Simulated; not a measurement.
# Barriers and T(E) in SiC/AlN/HfN, part 6 of 7

Aim: where the metal's Fermi level sits in the semiconductor's gap in SiC/AlN/HfN, and what the stack passes. The semiconductor is SiC zinc blende(111), undoped, with its far face capped by hydrogen, and the metal is HfN rock salt(111), with AlN wurtzite(0001) between them (whole bilayers). After relaxation the nearest pair at the metal is Hf–Al at 3.00 Å, at a slant. The common net has a side of 3.097 Å, which strains the semiconductor by +0.0 %, the layer between by -1.1 % and the metal by -3.3 %, against typed lattice constants near PBE's. The first steps treat the bulk crystals alone.

PBE DFT, plane waves, PAW files (the session's first sound run).

So far, transmission at the Fermi level (a spin, zone mean): step 5 (T(E) from the semiconductor into the metal, atomic planes …) 1.1e-4; step 6 (36 atoms, atomic planes in the barrier 8, gap between the …) 2.0e-5. Also channels of the lower lead: step 5 0.0278.

## (9) The first cell with another functional, cutoff 500 eV

This step: r2SCAN DFT, plane waves, PAW files; ballistic transmission by layer matching between semi-infinite leads.

System of this step: SiC/AlN/HfN. The cell holds 32 atoms: 7 C, 7 Si, 8 N, 2 Al, 7 Hf and 1 H. Cell: a = 3.097 Å, b = 3.097 Å, c = 54.614 Å, α = 90.0°, β = 90.0°, γ = 120.0°. Regions: left electrode, 14 atoms (7 C and 7 Si); barrier, 4 atoms (2 N and 2 Al); right electrode, 13 atoms (7 Hf and 6 N). Vacuum lies along c.

r2SCAN opens the gap somewhat, so the first cell is run again with it to see how the barriers share the change.

File input.yaml:

```yaml
crystal:
  lattice:
    - [3.097, 0.0, 0.0]
    - [-1.5485, 2.6820806755, 0.0]
    - [0.0, 0.0, 54.6141895754]
  atoms:
    - { symbol: C, position: [0.66666667, 0.33333333, 0.1483131044] }
    - { symbol: Si, position: [0.0, 0.0, 0.1598871905] }
    - { symbol: C, position: [0.0, 0.0, 0.1946137536] }
    - { symbol: Si, position: [0.33333333, 0.66666667, 0.2061878397] }
    - { symbol: C, position: [0.33333333, 0.66666667, 0.2409144027] }
    - { symbol: Si, position: [0.66666667, 0.33333333, 0.2524884889] }
    - { symbol: C, position: [0.66666667, 0.33333333, 0.2872150519] }
    - { symbol: Si, position: [0.0, 0.0, 0.298789138] }
    - { symbol: C, position: [0.0, 0.0, 0.333515701] }
    - { symbol: Si, position: [0.33333333, 0.66666667, 0.3450897872] }
    - { symbol: C, position: [0.33333333, 0.66666667, 0.3798163502] }
    - { symbol: Si, position: [0.66666667, 0.33333333, 0.3913904364] }
    - { symbol: C, position: [0.66666667, 0.33333333, 0.4264298143] }
    - { symbol: Si, position: [0.0, 0.0, 0.4370766167] }
    - { symbol: "N", position: [0.0, 0.0, 0.4703587848] }
    - { symbol: Al, position: [0.33333333, 0.66666667, 0.4826067839] }
    - { symbol: "N", position: [0.33333333, 0.66666667, 0.5168658734] }
    - { symbol: Al, position: [0.0, 0.0, 0.5295757759] }
    - { symbol: Hf, position: [0.33333333, 0.66666667, 0.5736799209] }
    - { symbol: "N", position: [0.66666667, 0.33333333, 0.5988841669] }
    - { symbol: Hf, position: [0.0, 0.0, 0.6232520732] }
    - { symbol: "N", position: [0.33333333, 0.66666667, 0.6481096841] }
    - { symbol: Hf, position: [0.66666667, 0.33333333, 0.6729672949] }
    - { symbol: "N", position: [0.0, 0.0, 0.6978249057] }
    - { symbol: Hf, position: [0.33333333, 0.66666667, 0.7226825165] }
    - { symbol: "N", position: [0.66666667, 0.33333333, 0.7475401273] }
    - { symbol: Hf, position: [0.0, 0.0, 0.7723977381] }
    - { symbol: "N", position: [0.33333333, 0.66666667, 0.7972553489] }
    - { symbol: Hf, position: [0.66666667, 0.33333333, 0.8221129598] }
    - { symbol: "N", position: [0.0, 0.0, 0.8469705706] }
    - { symbol: Hf, position: [0.33333333, 0.66666667, 0.8718281814] }
    - { symbol: H, position: [0.66666667, 0.33333333, 0.1281718186] }
kpoints:
  mp_grid: { grid: [12, 12, 1] }
scf:
  occupations: { method: fermi_dirac, width: 0.1 }
  max_iter: 150
hamiltonian:
  xc: r2scan
efield:
  axis: 3
  dipole_correction: true
output:
  transmission:
    kmesh: [18, 18]
    e_range: [-2.5, 2.5]
    de: 0.05
    leads: [[5, 7], [24, 26]]
  dos: { projected: true, e_range: [-6, 5], de: 0.05 }
  write_potential: true
  write_density: true
  volumetric_format: npy
```

On the command line:

```sh
$ dft run input.yaml --threads 4 --pin off --max-ram 16384MiB --backend cpu --events-out ev --progress --plain --runs-dir out
```

Numbers of over 12 decimals in the logs are rounded to 6 here.

The log of the run:

```text
[...]
Crystal: 32 atoms, lattice volume = 453.648 Å³
Basis set: ecut = 500 eV, 11599 PW (Γ), exchange–correlation on 96×96×1600 points (64 copies of the dense FFT grid, shifted against one another)
Bands: 175, of which v1, the nominal top of the filled ones, is band 143 counted from 1 (142 counted from 0)
Symmetry: 6 space group operations
[...]
k-points: 19 of 144 (time reversal used)
[...]
SCF iter   1: F=—  HF=-120573.011915 eV  |F-HF|=—  |Δ(HF+E_count)|=         —  Δρ=1.20e-2  dr2=9.53e1  dr2_τ=2.34e0  ethr=1.77e-3  p=-0.027 e·Å  D=-1.07e-2 V/Å  ΔV_dip=0.58 eV  dr2_dipole=1.09e2  V_vac-E_F(+/−)=5.01/4.47 eV  ⟨swp⟩=7.0  Hψ=14711  notcnv=0  defer=175
[...]
SCF iter  16: F=-120572.946507 eV  HF=-120572.946507 eV  |F-HF|=2.87e-8  |Δ(HF+E_count)|=   1.90e-8  Δρ=9.62e-7  dr2=2.48e-8  dr2_τ=3.94e-10  ethr=3.51e-11  p=-0.094 e·Å  D=-3.75e-2 V/Å  ΔV_dip=2.05 eV  dr2_dipole=1.27e-8  V_vac-E_F(+/−)=4.60/2.57 eV  ⟨swp⟩=5.2  Hψ=7632  notcnv=0
[...]
SCF 1 converged in 16 iterations: F = -120572.946507 eV  dr2 = 2.48e-8
[...]
transmission: 149 of 1443 steps passed
transmission: 289 of 1443 steps passed
[...]
transmission: 1443 of 1443 steps passed
[...]
SCF converged after 16 iterations
Free energy (F): -120572.946507 eV
[...]
Internal energy: -120572.760326 eV  (E = F + TS)
E sigma→0 (E₀):  -120572.853417 eV
Entropy (-TS):   -0.186181 eV (-5.818 meV/atom)
Fermi energy:    12.094512 eV
Dipole field:    D = -0.037581 V/Å  (p = -0.094215 e·Å, saw-weighted, corrected)
Work function:   Φ+ = 4.6063 eV (in doubt: plateau slope 1.2e-1 eV/Å)   Φ− = 2.5696 eV
[...]
--- Band table (eV; the first three rows and the last of 19) ---
  k-point 0: bands = [... 139 lower, 11.2577, 11.6938, 12.1400, 12.2490, 12.2490, 12.6736, 12.6736, 12.7080, ... 28 higher]
  k-point 1: bands = [... 139 lower, 11.3389, 11.6267, 11.9093, 12.2335, 12.4586, 12.4881, 12.8071, 12.8648, ... 28 higher]
  k-point 2: bands = [... 139 lower, 10.7616, 11.2621, 11.8232, 12.1213, 12.4149, 12.8833, 13.0106, 13.0627, ... 28 higher]
  k-point 18: bands = [... 139 lower, 11.8414, 12.1991, 13.1557, 13.1674, 13.1828, 13.4150, 13.8478, 13.8570, ... 28 higher]
--- Transmission ---
  basis      : 85 plane waves across, 39 finite elements along
  points     : 37, standing for a mesh of 18 x 18
[...]
channels       : 2.777778e-2 a spin
[...]
slowest decay  : 0.0662 /Å at (0.4444, 0.0556)
[...]
channels       : 1.185185e0 a spin
[...]
slowest decay  : 0.4018 /Å at (0.3333, 0.3333)
  junction   : crystal 0 to crystal 1, 16.95 to 39.30 Å
    transmission   : 8.446921e-5 a spin
[...]
```

It took 5.2 min on 4 threads of Arm Neoverse V1, shared host; peak memory 4.2 GiB; 20 min of CPU time.

This step gave:

```
free energy                                         : -120572.9465 eV
Fermi energy                                        : 12.09 eV
transmission at the Fermi level (a spin, zone mean) : 8.45e-5
potential step in the lower lead                    : 134.3 meV
potential step in the upper lead                    : 29.7 meV
```

One spin. Transmission, zone mean against energy, zero at the Fermi level:

```
energy (eV)  transmission, zone mean
      -2.50                   4.7e-5
      -2.35                        0
      -2.25                        0
      -2.10                        0
      -1.95                        0
      -1.80                        0
      -1.70                        0
      -1.55                        0
      -1.40                        0
      -1.30                        0
      -1.15                        0
      -1.00                        0
      -0.90                        0
      -0.75                        0
      -0.60                        0
      -0.45                        0
      -0.35                        0
      -0.20                        0
      -0.05                   1.6e-5
       0.00                   8.4e-5
       0.05                   1.1e-4
       0.20                   3.0e-4
       0.35                   7.8e-4
       0.45                  0.00126
       0.60                  0.00236
       0.75                  0.00433
       0.90                  0.00850
       1.00                   0.0146
       1.15                   0.0264
       1.30                   0.0440
       1.40                   0.0521
       1.55                   0.0687
       1.70                   0.0785
       1.80                   0.0772
       1.95                   0.0833
       2.10                   0.0856
       2.15                    0.116
       2.25                   0.0917
       2.35                    0.117
       2.50                    0.188
```

One spin. The open channels, zone mean by energy, zero at the Fermi level:

```
energy (eV)  lower lead  upper lead
      -2.50       0.509       0.324
      -2.35       0.435       0.324
      -2.25       0.306       0.398
      -2.10       0.157       0.417
      -1.95      0.0648       0.491
      -1.80           0       0.528
      -1.70           0       0.602
      -1.55           0       0.620
      -1.40           0       0.694
      -1.30           0       0.694
      -1.15           0       0.735
      -1.00           0       0.901
      -0.90           0       0.957
      -0.75           0       0.994
      -0.60           0        1.07
      -0.45           0        1.07
      -0.35           0        1.07
      -0.20           0        1.09
      -0.05     0.00926        1.16
       0.00      0.0278        1.19
       0.05      0.0278        1.22
       0.20      0.0648        1.31
       0.35       0.120        1.48
       0.45       0.120        1.52
       0.60       0.176         1.5
       0.75       0.176        1.56
       0.90       0.213        1.61
       1.00       0.306        1.59
       1.15       0.306        1.61
       1.30       0.343         1.5
       1.40       0.361        1.54
       1.55       0.472        1.72
       1.70       0.528        1.70
       1.80       0.528        1.70
       1.95       0.602        1.72
       2.10       0.602        1.69
       2.25       0.639        1.78
       2.35        0.75        1.95
       2.50       0.843        2.05
```

Transmission over k1 and k2. At 0.0000 eV from the Fermi level.

Ten even steps from '0' (0.00 × 1e-3) to '9' (3.51 × 1e-3):
```
090000000900000000
000000000000000000
000000000000000000
000000000000000000
000000000000000000
000000000000000000
000000000000000000
000000000000000000
590000000000000009
000000000000000000
000000000000000000
000000000000000000
000000000000000000
000000000000000000
000000000000000000
000000000000000000
000000000900000009
500000000500000000
```
Columns: k1 (b1) from -0.5 to 0.444; rows upwards: k2 (b2) from -0.5 to 0.444.

Projected DOS an atom over height of the atomic layer and energy from the Fermi level. Layers: H C Si C Si C Si C Si C Si C Si C Si N Al N Al Hf N Hf N Hf N Hf N Hf N Hf N Hf; projections on atoms miss part of the total, and the computed bands can run out at the top of the range; a column is the mean of 2 neighbouring layers, the last of those left over.

Ten even steps from '_' (0.00 states/eV) to '@' (1.35 states/eV), each cell a mean:
```
................__--++++++++**::
..::..::..::::....--++++****++%%
..::::::::..::--::**++==========
......::::::::..::++==++++++==++
__....__......::..------==--==++
____......__......--==--::----==
__________......__----::::------
__________________--::--::::--::
__________________::::::::::::::
__________________..::..::::..++
__________________::..::..::..++
__________________............==
__________________--......____::
__________________::..__..__..--
........__________++________....
..::::::::..____..--..__________
::--==----::..__________________
::==--------::..--______________
::==--==--====..==__............
::==--------==----..==--====--==
::----------==++++::**++++++++**
::::::::::----++==::@@@@@@@@@@%%
```
Columns: height of the atomic layer (Å) from 7.55 to 46.9 (not evenly spaced); rows upwards: energy from the Fermi level (eV) from -6 to 5.

The semiconductor's channels close between -1.90 and -0.15 eV. In the worse lead the potential repeats within 134 meV, which the program flags as too much for a lead, so a field runs through the lead, as a polar stacking gives, or the lead is short. At one or more of this run's solves the program warned of density in the dipole ramp over its bound, where dipole, forces and levels can be off.

(Part 6 of 7 ends here.)

[Logs are printed without paths, hosts, clocks, repeated set-up lines and the standing remarks that a program may print on its own settings, such as how far it seeks lower states.]

[Hosts, paths, dates, database ids (printed as entryN), source tags and the programs' standing remarks are cut or masked in the printed files.]
